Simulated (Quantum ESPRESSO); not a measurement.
# Energy and gap at +3 % biaxial strain: 1T-PdS2, 1 layer

How the rows were computed: Quantum ESPRESSO 7.5 driven by ASE, PBE, GBRV ultrasoft, ESM (bc1); atomic heights clamped; cell area 10.928 Å² at zero strain.

```
strain (%)  energy (meV a cell)  gap on the mesh (eV)
        −3               114.93                 1.270
      −1.5                30.82                 1.259
         0                 0.00                 1.243
      +1.5                16.08                 1.202
```

To predict: What are energy and gap at +3 %, and how stiff is the sheet?

**Worked estimate.** About zero, E'' = (30.82 + 16.08 − 2 × 0.00)/1.5² = 20.84 meV per %² and E' = (16.08 − 30.82)/3 = −4.91 meV per %. With E = A K ε², where K = (C11 + C22)/2 + C12 (C11 + C12 for a hexagonal sheet), K = 20.84 × 10/(2 × 10.928) × 16.02 = 153 N/m. The parabola gives E(+3 %) = 0.00 + 3 × (−4.91) + 4.5 × 20.84 = 79.1 meV. Continuing the last slope, the gap is 2 × 1.202 − 1.243 = 1.161 eV.

**Check.** E = 73.2 meV and the gap 1.114 eV. The parabola misses by +5.9 meV, too high, since bonds soften under tension. The gap's line misses by +0.047 eV: the gap is not linear in strain.

**Limits.** Clamped heights stiffen sheets with several planes. Semilocal gap, no spin-orbit coupling.

The run (Quantum ESPRESSO, whole script of 5 runs, PBE, PdS2, k-mesh 12×12×1, cutoff 40 Ry) took 5.1 min on 2 MPI ranks of Arm Neoverse V2, shared host.

[Logs are printed without paths, hosts, clocks, repeated set-up lines and the standing remarks that a program may print on its own settings, such as how far it seeks lower states.]
